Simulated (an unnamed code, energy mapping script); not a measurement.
# CrTe in the zinc-blende structure: J from the energies of magnetic orders (isotropic strain to volume × 1.1), part 2 of 2

How strongly do the moments of CrTe in the zinc-blende structure couple under PBE+U (2.45 eV)? The plan is to run several orders and fit a Heisenberg model.

PBE with U = 2.45 eV on Cr d, ortho-atomic projectors; plane waves, U on orthogonalised atomic orbitals unless named otherwise, collinear spin, no spin–orbit coupling.

So far. Step 4 (Run 2 (compensated +−; cell A, 4 atoms)): The run ends antiferromagnetic, 201.76 meV a magnetic atom above the parallel order of its cell (energies taken at zero occupation width, not the printed F). Step 5 (Parallel start in cell B (4 atoms)): The run ends ferromagnetic. For each magnetic atom its energy differs from the parallel run of the first cell by 1.10 meV, an error that one common reference would have brought in.

## 6. Compensated +− start in cell B (4 atoms)

This order reverses 8 of the 12 neighbours at 4.67 Å and 0 of the 6 neighbours at 6.60 Å, counted for an average magnetic atom.

input.yaml reads:

```yaml
crystal:
  lattice:
    - [0.0, -3.2989636916, -3.2989636916]
    - [0.0, 3.2989636916, -3.2989636916]
    - [6.5979273832, 0.0, 0.0]
  atoms:
    - { symbol: Cr, position: [0.5, 0.5, 0.5], spin: 3.0 }
    - { symbol: Cr, position: [0.0, 0.0, 0.0], spin: -3.0 }
    - { symbol: Te, position: [0.0, 0.5, 0.75] }
    - { symbol: Te, position: [0.5, 0.0, 0.25] }
magnetization:
  spin_polarized: true
kpoints:
  mp_grid: { grid: [8, 8, 6] }
hamiltonian:
  xc: pbe
  hubbard:
    sites:
      - { species: Cr, l: d, u_eff: 2.45 }
      - { site: 0, l: d, u_eff: 2.45, starting_ns: [{ spin: up, occupation_matrix: cr1_major }, { spin: down, occupation_matrix: cr1_minor }] }
      - { site: 1, l: d, u_eff: 2.45, starting_ns: [{ spin: up, occupation_matrix: cr1_minor }, { spin: down, occupation_matrix: cr1_major }] }
    projectors: ortho-atomic
    occupation_matrices:
      cr1_major:
        matrix:
          - [0.974, 0.0, 0.0, 0.0, 0.0]
          - [0.0, 0.883, 0.0, 0.0, 0.0]
          - [0.0, 0.0, 0.883, 0.0, 0.0]
          - [0.0, 0.0, 0.0, 0.974, 0.0]
          - [0.0, 0.0, 0.0, 0.0, 0.883]
      cr1_minor:
        matrix:
          - [0.021, 0.0, 0.0, 0.0, 0.0]
          - [0.0, 0.056, 0.0, 0.0, 0.0]
          - [0.0, 0.0, 0.056, 0.0, 0.0]
          - [0.0, 0.0, 0.0, 0.021, 0.0]
          - [0.0, 0.0, 0.0, 0.0, 0.056]
scf:
  occupations: { method: fermi_dirac, width: 0.03 }
output:
  eigenvalues: true
```

Launch:

```
dft run input.yaml --threads 4 --pin off --max-ram 8192MiB --backend cpu --events-out ev --progress --plain --runs-dir out
```

Numbers of over 12 decimals in the logs are rounded to 6 here.

Log:

```text
[...]
Crystal: 4 atoms, lattice volume = 143.613 Å³
Basis set: ecut = 420 eV, 2799 PW (Γ)
Bands: 40, of which v1, the nominal top of the filled ones, is band 30 counted from 1 (29 counted from 0)
Symmetry: 8 space group operations
[...]
k-points: 60 of 384 (time reversal used)
[...]
Starting moments: Σ|m| = 6 μB on 2 of 4 sites
[...]
k-point 0 ↑: bands = [... 26 lower, 3.8081, 3.8081, 5.5558, 5.8808, 5.8808, 7.3912, 8.5161, 8.6837, ... 6 higher]
  k-point 1 ↑: bands = [... 26 lower, 3.8455, 3.8455, 5.3892, 5.8470, 5.8470, 7.7203, 8.6470, 8.7329, ... 6 higher]
  k-point 2 ↑: bands = [... 26 lower, 3.9203, 3.9203, 5.1607, 5.7767, 5.7767, 8.3720, 8.8259, 9.0392, ... 6 higher]
  k-point 59 ↓: bands = [... 26 lower, 3.7066, 4.1829, 4.1829, 4.2613, 4.5260, 8.8166, 8.8166, 9.3569, ... 6 higher]
Occupation matrices written to <dir>
[key lines of the parts left out:]
SCF converged after 18 iterations
Magnetization: -0.0000 μB (30.0000 up, 30.0000 down)
Free energy (F): -20712.299322 eV
Fermi energy:    5.273179 eV
```

Elapsed: 26 s, on 4 threads of Arm Neoverse V2, shared host; peak memory 0.84 GiB; 1.7 min of CPU time.

The run ends antiferromagnetic, 266.40 meV a magnetic atom above the parallel order of its cell (energies taken at zero occupation width, not the printed F).

## 7. Run 5 (parallel; cell C, 6 atoms)

The parallel order again, as the reference for this cell.

input.yaml reads:

```yaml
crystal:
  lattice:
    - [0.0, 3.2989636916, 3.2989636916]
    - [-3.2989636916, 0.0, -3.2989636916]
    - [-6.5979273832, -6.5979273832, 6.5979273832]
  atoms:
    - { symbol: Cr, position: [0.0, 0.0, 0.0], spin: 3.0 }
    - { symbol: Cr, position: [0.333333333, 0.666666667, 0.666666667], spin: 3.0 }
    - { symbol: Cr, position: [0.666666667, 0.333333333, 0.333333333], spin: 3.0 }
    - { symbol: Te, position: [0.333333333, 0.666666667, 0.916666667] }
    - { symbol: Te, position: [0.666666667, 0.333333333, 0.583333333] }
    - { symbol: Te, position: [0.0, 0.0, 0.25] }
magnetization:
  spin_polarized: true
kpoints:
  mp_grid: { grid: [9, 9, 4] }
hamiltonian:
  xc: pbe
  hubbard:
    sites:
      - { species: Cr, l: d, u_eff: 2.45 }
      - { site: 0, l: d, u_eff: 2.45, starting_ns: [{ spin: up, occupation_matrix: cr1_major }, { spin: down, occupation_matrix: cr1_minor }] }
      - { site: 1, l: d, u_eff: 2.45, starting_ns: [{ spin: up, occupation_matrix: cr1_major }, { spin: down, occupation_matrix: cr1_minor }] }
      - { site: 2, l: d, u_eff: 2.45, starting_ns: [{ spin: up, occupation_matrix: cr1_major }, { spin: down, occupation_matrix: cr1_minor }] }
    projectors: ortho-atomic
    occupation_matrices:
      cr1_major:
        matrix:
          - [0.974, 0.0, 0.0, 0.0, 0.0]
          - [0.0, 0.883, 0.0, 0.0, 0.0]
          - [0.0, 0.0, 0.883, 0.0, 0.0]
          - [0.0, 0.0, 0.0, 0.974, 0.0]
          - [0.0, 0.0, 0.0, 0.0, 0.883]
      cr1_minor:
        matrix:
          - [0.021, 0.0, 0.0, 0.0, 0.0]
          - [0.0, 0.056, 0.0, 0.0, 0.0]
          - [0.0, 0.0, 0.056, 0.0, 0.0]
          - [0.0, 0.0, 0.0, 0.021, 0.0]
          - [0.0, 0.0, 0.0, 0.0, 0.056]
scf:
  occupations: { method: fermi_dirac, width: 0.03 }
output:
  eigenvalues: true
```

Log:

```text
[...]
Crystal: 6 atoms, lattice volume = 215.419 Å³
Basis set: ecut = 420 eV, 4233 PW (Γ)
Bands: 60, of which v1, the nominal top of the filled ones, is band 45 counted from 1 (44 counted from 0)
Symmetry: 18 space group operations
[...]
k-points: 43 of 324 (time reversal used)
[...]
Starting moments: Σ|m| = 9 μB on 3 of 6 sites
[...]
k-point 0 ↑: bands = [... 41 lower, 3.6514, 3.6514, 3.6514, 3.6514, 4.4931, 4.4931, 6.1238, 6.1238, ... 11 higher]
  k-point 1 ↑: bands = [... 41 lower, 3.6131, 3.6131, 3.6957, 3.6957, 4.1748, 4.9848, 5.9578, 5.9578, ... 11 higher]
  k-point 2 ↑: bands = [... 41 lower, 3.5961, 3.5961, 3.7160, 3.7160, 4.0648, 5.5937, 5.5937, 5.8961, ... 11 higher]
  k-point 42 ↓: bands = [... 41 lower, 8.4898, 9.0356, 9.0356, 9.0356, 9.3309, 9.3309, 9.3309, 9.7052, ... 11 higher]
Occupation matrices written to <dir>
[key lines of the parts left out:]
SCF converged after 17 iterations
Magnetization: 12.0000 μB (51.0000 up, 39.0000 down)
Free energy (F): -31069.247855 eV
Fermi energy:    5.387885 eV
```

Elapsed: 49 s, on 4 threads; peak memory 1.2 GiB.

The run ends ferromagnetic. For each magnetic atom its energy differs from the parallel run of the first cell by -0.24 meV, an error that one common reference would have brought in.

## 8. Order 6: uncompensated ++−, cell C of 6 atoms

This order reverses 4 of the 12 neighbours at 4.67 Å and 4 of the 6 neighbours at 6.60 Å, counted for an average magnetic atom.

Changes to input.yaml since step 7:

```diff
@@ -8,3 +8,3 @@
     - { symbol: Cr, position: [0.333333333, 0.666666667, 0.666666667], spin: 3.0 }
-    - { symbol: Cr, position: [0.666666667, 0.333333333, 0.333333333], spin: 3.0 }
+    - { symbol: Cr, position: [0.666666667, 0.333333333, 0.333333333], spin: -3.0 }
     - { symbol: Te, position: [0.333333333, 0.666666667, 0.916666667] }
@@ -23,3 +23,3 @@
       - { site: 1, l: d, u_eff: 2.45, starting_ns: [{ spin: up, occupation_matrix: cr1_major }, { spin: down, occupation_matrix: cr1_minor }] }
-      - { site: 2, l: d, u_eff: 2.45, starting_ns: [{ spin: up, occupation_matrix: cr1_major }, { spin: down, occupation_matrix: cr1_minor }] }
+      - { site: 2, l: d, u_eff: 2.45, starting_ns: [{ spin: up, occupation_matrix: cr1_minor }, { spin: down, occupation_matrix: cr1_major }] }
     projectors: ortho-atomic
```

Log:

```text
[...]
Crystal: 6 atoms, lattice volume = 215.419 Å³
Basis set: ecut = 420 eV, 4233 PW (Γ)
Bands: 60, of which v1, the nominal top of the filled ones, is band 45 counted from 1 (44 counted from 0)
Symmetry: 6 space group operations
[...]
k-points: 43 of 324 (time reversal used)
[...]
Starting moments: Σ|m| = 9 μB on 3 of 6 sites
[...]
k-point 0 ↑: bands = [... 41 lower, 4.3732, 4.3732, 4.5352, 6.0531, 6.0531, 6.1768, 6.5238, 6.5238, ... 11 higher]
  k-point 1 ↑: bands = [... 41 lower, 4.3738, 4.3738, 4.6258, 5.9395, 6.0582, 6.0582, 6.5161, 6.5161, ... 11 higher]
  k-point 2 ↑: bands = [... 41 lower, 4.3743, 4.3743, 4.7353, 5.7292, 6.0636, 6.0636, 6.5081, 6.5081, ... 11 higher]
  k-point 42 ↓: bands = [... 41 lower, 4.6016, 4.6925, 4.7678, 8.4664, 8.6069, 8.8380, 9.1053, 9.1074, ... 11 higher]
Occupation matrices written to <dir>
[key lines of the parts left out:]
SCF converged after 20 iterations
Magnetization: 3.8672 μB (46.9336 up, 43.0664 down)
Free energy (F): -31068.865683 eV
Fermi energy:    5.333977 eV
```

Elapsed: 45 s, on 4 threads; peak memory 1.2 GiB.

The run ends ferrimagnetic, 128.99 meV a magnetic atom above the parallel order of its cell (energies taken at zero occupation width, not the printed F).

## 9. Run 7 (parallel; cell D, 6 atoms)

The parallel order again, as the reference for this cell.

This run holds the same structure in another cell (b 4.665 → 6.598 Å, c 11.428 → 8.081 Å, α 90.0 → 114.1°, β 90.0 → 106.8°, γ 120.0 → 90.0°).

input.yaml reads:

```yaml
crystal:
  lattice:
    - [0.0, -3.2989636916, -3.2989636916]
    - [-6.5979273832, 0.0, 0.0]
    - [3.2989636916, 6.5979273832, -3.2989636916]
  atoms:
    - { symbol: Cr, position: [0.666666667, 0.666666667, 0.333333333], spin: 3.0 }
    - { symbol: Cr, position: [0.333333333, 0.333333333, 0.666666667], spin: 3.0 }
    - { symbol: Cr, position: [0.0, 0.0, 0.0], spin: 3.0 }
    - { symbol: Te, position: [0.166666667, 0.416666667, 0.333333333] }
    - { symbol: Te, position: [0.833333333, 0.083333333, 0.666666667] }
    - { symbol: Te, position: [0.5, 0.75, 0.0] }
magnetization:
  spin_polarized: true
kpoints:
  mp_grid: { grid: [9, 9, 9] }
hamiltonian:
  xc: pbe
  hubbard:
    sites:
      - { species: Cr, l: d, u_eff: 2.45 }
      - { site: 0, l: d, u_eff: 2.45, starting_ns: [{ spin: up, occupation_matrix: cr1_major }, { spin: down, occupation_matrix: cr1_minor }] }
      - { site: 1, l: d, u_eff: 2.45, starting_ns: [{ spin: up, occupation_matrix: cr1_major }, { spin: down, occupation_matrix: cr1_minor }] }
      - { site: 2, l: d, u_eff: 2.45, starting_ns: [{ spin: up, occupation_matrix: cr1_major }, { spin: down, occupation_matrix: cr1_minor }] }
    projectors: ortho-atomic
    occupation_matrices:
      cr1_major:
        matrix:
          - [0.974, 0.0, 0.0, 0.0, 0.0]
          - [0.0, 0.883, 0.0, 0.0, 0.0]
          - [0.0, 0.0, 0.883, 0.0, 0.0]
          - [0.0, 0.0, 0.0, 0.974, 0.0]
          - [0.0, 0.0, 0.0, 0.0, 0.883]
      cr1_minor:
        matrix:
          - [0.021, 0.0, 0.0, 0.0, 0.0]
          - [0.0, 0.056, 0.0, 0.0, 0.0]
          - [0.0, 0.0, 0.056, 0.0, 0.0]
          - [0.0, 0.0, 0.0, 0.021, 0.0]
          - [0.0, 0.0, 0.0, 0.0, 0.056]
scf:
  occupations: { method: fermi_dirac, width: 0.03 }
output:
  eigenvalues: true
```

Log:

```text
[...]
Crystal: 6 atoms, lattice volume = 215.419 Å³
Basis set: ecut = 420 eV, 4251 PW (Γ)
Bands: 60, of which v1, the nominal top of the filled ones, is band 45 counted from 1 (44 counted from 0)
Symmetry: 12 space group operations
[...]
k-points: 125 of 729 (time reversal used)
[...]
Starting moments: Σ|m| = 9 μB on 3 of 6 sites
[...]
k-point 0 ↑: bands = [... 41 lower, 3.6785, 3.6785, 3.6863, 3.6863, 4.3178, 4.3178, 4.4143, 4.4143, ... 11 higher]
  k-point 1 ↑: bands = [... 41 lower, 3.6576, 3.6691, 3.7084, 3.7208, 4.1734, 4.3635, 4.4708, 4.5324, ... 11 higher]
  k-point 2 ↑: bands = [... 41 lower, 3.6274, 3.7203, 3.7206, 3.7449, 4.0473, 4.4399, 4.5534, 4.7585, ... 11 higher]
  k-point 124 ↓: bands = [... 41 lower, 8.6429, 9.0356, 9.0356, 9.3055, 9.3055, 9.3251, 9.3257, 9.7160, ... 11 higher]
Occupation matrices written to <dir>
[key lines of the parts left out:]
SCF converged after 16 iterations
Magnetization: 12.0000 μB (51.0000 up, 39.0000 down)
Free energy (F): -31069.247297 eV
Fermi energy:    5.397579 eV
```

It took 2 min on 4 threads; peak memory 2.5 GiB; 7.9 min of CPU time.

The run ends ferromagnetic. For each magnetic atom its energy differs from the parallel run of the first cell by 0.08 meV, an error that one common reference would have brought in.

## 10. Order 8: uncompensated ++−, cell D of 6 atoms

Reversing part of the moments probes the couplings between the two sets.

Changes to input.yaml since step 9:

```diff
@@ -8,3 +8,3 @@
     - { symbol: Cr, position: [0.333333333, 0.333333333, 0.666666667], spin: 3.0 }
-    - { symbol: Cr, position: [0.0, 0.0, 0.0], spin: 3.0 }
+    - { symbol: Cr, position: [0.0, 0.0, 0.0], spin: -3.0 }
     - { symbol: Te, position: [0.166666667, 0.416666667, 0.333333333] }
@@ -23,3 +23,3 @@
       - { site: 1, l: d, u_eff: 2.45, starting_ns: [{ spin: up, occupation_matrix: cr1_major }, { spin: down, occupation_matrix: cr1_minor }] }
-      - { site: 2, l: d, u_eff: 2.45, starting_ns: [{ spin: up, occupation_matrix: cr1_major }, { spin: down, occupation_matrix: cr1_minor }] }
+      - { site: 2, l: d, u_eff: 2.45, starting_ns: [{ spin: up, occupation_matrix: cr1_minor }, { spin: down, occupation_matrix: cr1_major }] }
     projectors: ortho-atomic
```

Log:

```text
Engine: dft, aarch64-unknown-linux-gnu
Pseudopotentials: kind: paw
Pseudopotential: Cr, paw, valence charge 14, recommended cutoff 420 eV (normal), Cr.paw
Pseudopotential: Te, paw, valence charge 16, recommended cutoff 420 eV (normal), Te.paw
Functional definition: PBE
  parameter kappa = 0.804
  parameter beta = 0.066725
  exchange = pbe_x(kappa = kappa, mu = beta*pi^2/3)
  correlation = pbe_c(beta = beta)
Crystal: 6 atoms, lattice volume = 215.419 Å³
Basis set: ecut = 420 eV, 4251 PW (Γ)
[...]
SCF iter  24: F=—  HF=-31068.554179 eV  |F-HF|=—  |Δ(HF+E_count)|=   1.73e-5  Δρ=2.34e-5 (↑1.58e-5 ↓2.34e-5)  dr2=3.68e-6  dr2_m=3.45e-7  M=3.432 μB ∫|m|=14.188 μB  β_m=0.95  ethr=3.08e-8  ⟨swp⟩=2.0  Hψ=24788  notcnv=0  defer=1643
SCF iter  25: F=—  HF=-31068.554179 eV  |F-HF|=—  |Δ(HF+E_count)|=   1.11e-7  Δρ=7.02e-6 (↑4.58e-6 ↓7.02e-6)  dr2=8.74e-7  dr2_m=1.45e-8  M=3.430 μB ∫|m|=14.188 μB  β_m=0.98  ethr=4.09e-9  ⟨swp⟩=2.0  Hψ=23924  notcnv=0  defer=1642
Error: SIGTERM received: cancelled by the caller after 25 completed SCF iterations
```

The job ended after 2.4 min (4 threads; peak memory 2.5 GiB).

The run was stopped unfinished when the time set aside for it ran out, so what it printed is not taken as a result.

## 11. Mapping onto a Heisenberg model

Each energy difference is a sum of couplings weighted by the pairs that the order reverses. A few near shells are fitted to the differences by least squares. Energies are those extrapolated to zero occupation width, not the free energies F.

The orders that converged (zero: parallel moments in the same cell):

| order | atoms | energy (meV a magnetic atom) | moments (μB) | moments kept as typed | opposed neighbours at 4.67, 6.60 Å |
| --- | --- | --- | --- | --- | --- |
| parallel in cell A | 4 | 0.00 | 3.98 | yes | 0, 0 |
| compensated +− in cell A | 4 | 201.76 | 3.97 | yes | 6, 6 |
| parallel in cell B | 4 | 0.00 | 3.98 | yes | 0, 0 |
| compensated +− in cell B | 4 | 266.40 | 3.97 | yes | 8, 0 |
| parallel in cell C | 6 | 0.00 | 3.98 | yes | 0, 0 |
| uncompensated ++− in cell C | 6 | 128.99 | 3.96 to 3.98 | yes | 4, 4 |
| parallel in cell D | 6 | 0.00 | 3.98 | yes | 0, 0 |

Couplings from the energies, with E = −Σ J e·e over ordered pairs:

| pair | distance (Å) | neighbours | J (meV) |
| --- | --- | --- | --- |
| Cr–Cr | 4.67 | 12 | 16.6 |
| Cr–Cr | 6.60 | 6 | -0.0486 |

Adding the shell at 8.08 Å gives 18, 0.16 and -0.69 meV and a mean-field temperature of 1553 K, an exact solve that tests nothing.

Limits of this fit: 1 of the orders did not finish or lost their signs.

In mean field these couplings order at 1543 K, at q = 0 (the pattern repeats with the chemical cell).

## 12. Monte Carlo

Mean field ignores fluctuations and overstates the ordering temperature, so the model is also sampled. The heat capacity peaks where order sets in.

Classical unit spins with these couplings on 10×10×10 copies of a cell that holds the lowest order (1000 spins), heat-bath sweeps, cooled from random directions, 904 sweeps to settle and 2712 measured at each temperature, averaged over 4 runs.

| T (K) | order along the lowest pattern | net moment | heat capacity (k_B a spin) |
| --- | --- | --- | --- |
| 185 | 0.95 | 0.95 | 1.05 |
| 317 | 0.91 | 0.91 | 1.05 |
| 514 | 0.84 | 0.84 | 1.18 |
| 646 | 0.79 | 0.79 | 1.20 |
| 777 | 0.73 | 0.73 | 1.29 |
| 974 | 0.62 | 0.62 | 1.62 |
| 1106 | 0.50 | 0.50 | 1.97 |
| 1172 | 0.42 | 0.42 | 2.33 |
| 1237 | 0.29 | 0.29 | 2.19 |
| 1369 | 0.13 | 0.13 | 0.76 |
| 1566 | 0.08 | 0.08 | 0.37 |
| 1698 | 0.07 | 0.07 | 0.27 |

The smoothed heat capacity peaks at 1169 K.

## 13. Beside the first set of runs

The first set of orders, under PBE+U (2.45 eV), isotropic strain to volume × 1, took 28 min of CPU time summed over its finished orders (seed run apart), these 21 min.

The two sets resolve different shells, so couplings and temperatures are not set side by side. The lowest order is parallel here and parallel in the first set.

## 14. Summary of results

| Property | Result |
| --- | --- |
| lowest order tried | parallel |
| largest fitted value, Cr–Cr at 4.67 Å | 16.6 meV |
| ordering temperature, mean field | 1543 K |
| heat-capacity peak, Monte Carlo | 1169 K |

Of the orders tried, CrTe in the zinc-blende structure (isotropic strain to volume × 1.1) prefers parallel moments under PBE+U (2.45 eV), and the heat capacity of the fitted model peaks near 1169 K (Monte Carlo, classical spins). The largest fitted coupling is the Cr–Cr pair at 4.67 Å, ferromagnetic at 17 meV, across a ligand at about 109°. The orders also reverse pairs at 8.08 and 9.33 Å, which are not fitted, so the fitted values hold their part too. With 3 differences for 2 couplings the fit misses by 3.8 meV at most, a small part of the spread. In the fitted orders moments change by up to 0.57 % against the parallel run of the same cell, so their size stays put. Every order is gapless on its mesh at this level. In a metal exchange reaches farther, and a short model of fixed moments is less apt. Monte Carlo puts the peak at 0.76 of the mean-field temperature, since mean field leaves out fluctuations. In tests on simple cubic and body-centred models such peaks lay 5 to 6 % under the bulk value. The parallel order holds 4 μB a magnetic atom, spin 2; the common factor (S+1)/S would raise the classical 1169 K to 1754 K, a correction that often overshoots. The cell was built from a prototype and relaxed before the change was imposed without further relaxation; a distortion that needs a larger cell, or another structure that the compound may prefer, is not captured.

[Logs and program files are shortened in this print: banners, set-up blocks, solver, clock and traceback lines can be left out without a mark of their own.]

[Logs are printed without paths, hosts, clocks, repeated set-up lines and the standing remarks that a program may print on its own settings, such as how far it seeks lower states.]

[Hosts, paths, dates, database ids (printed as entryN), source tags and the programs' standing remarks are cut or masked in the printed files.]

[Where a cell is said to come from a database of computed structures, the database is the Materials Project.]
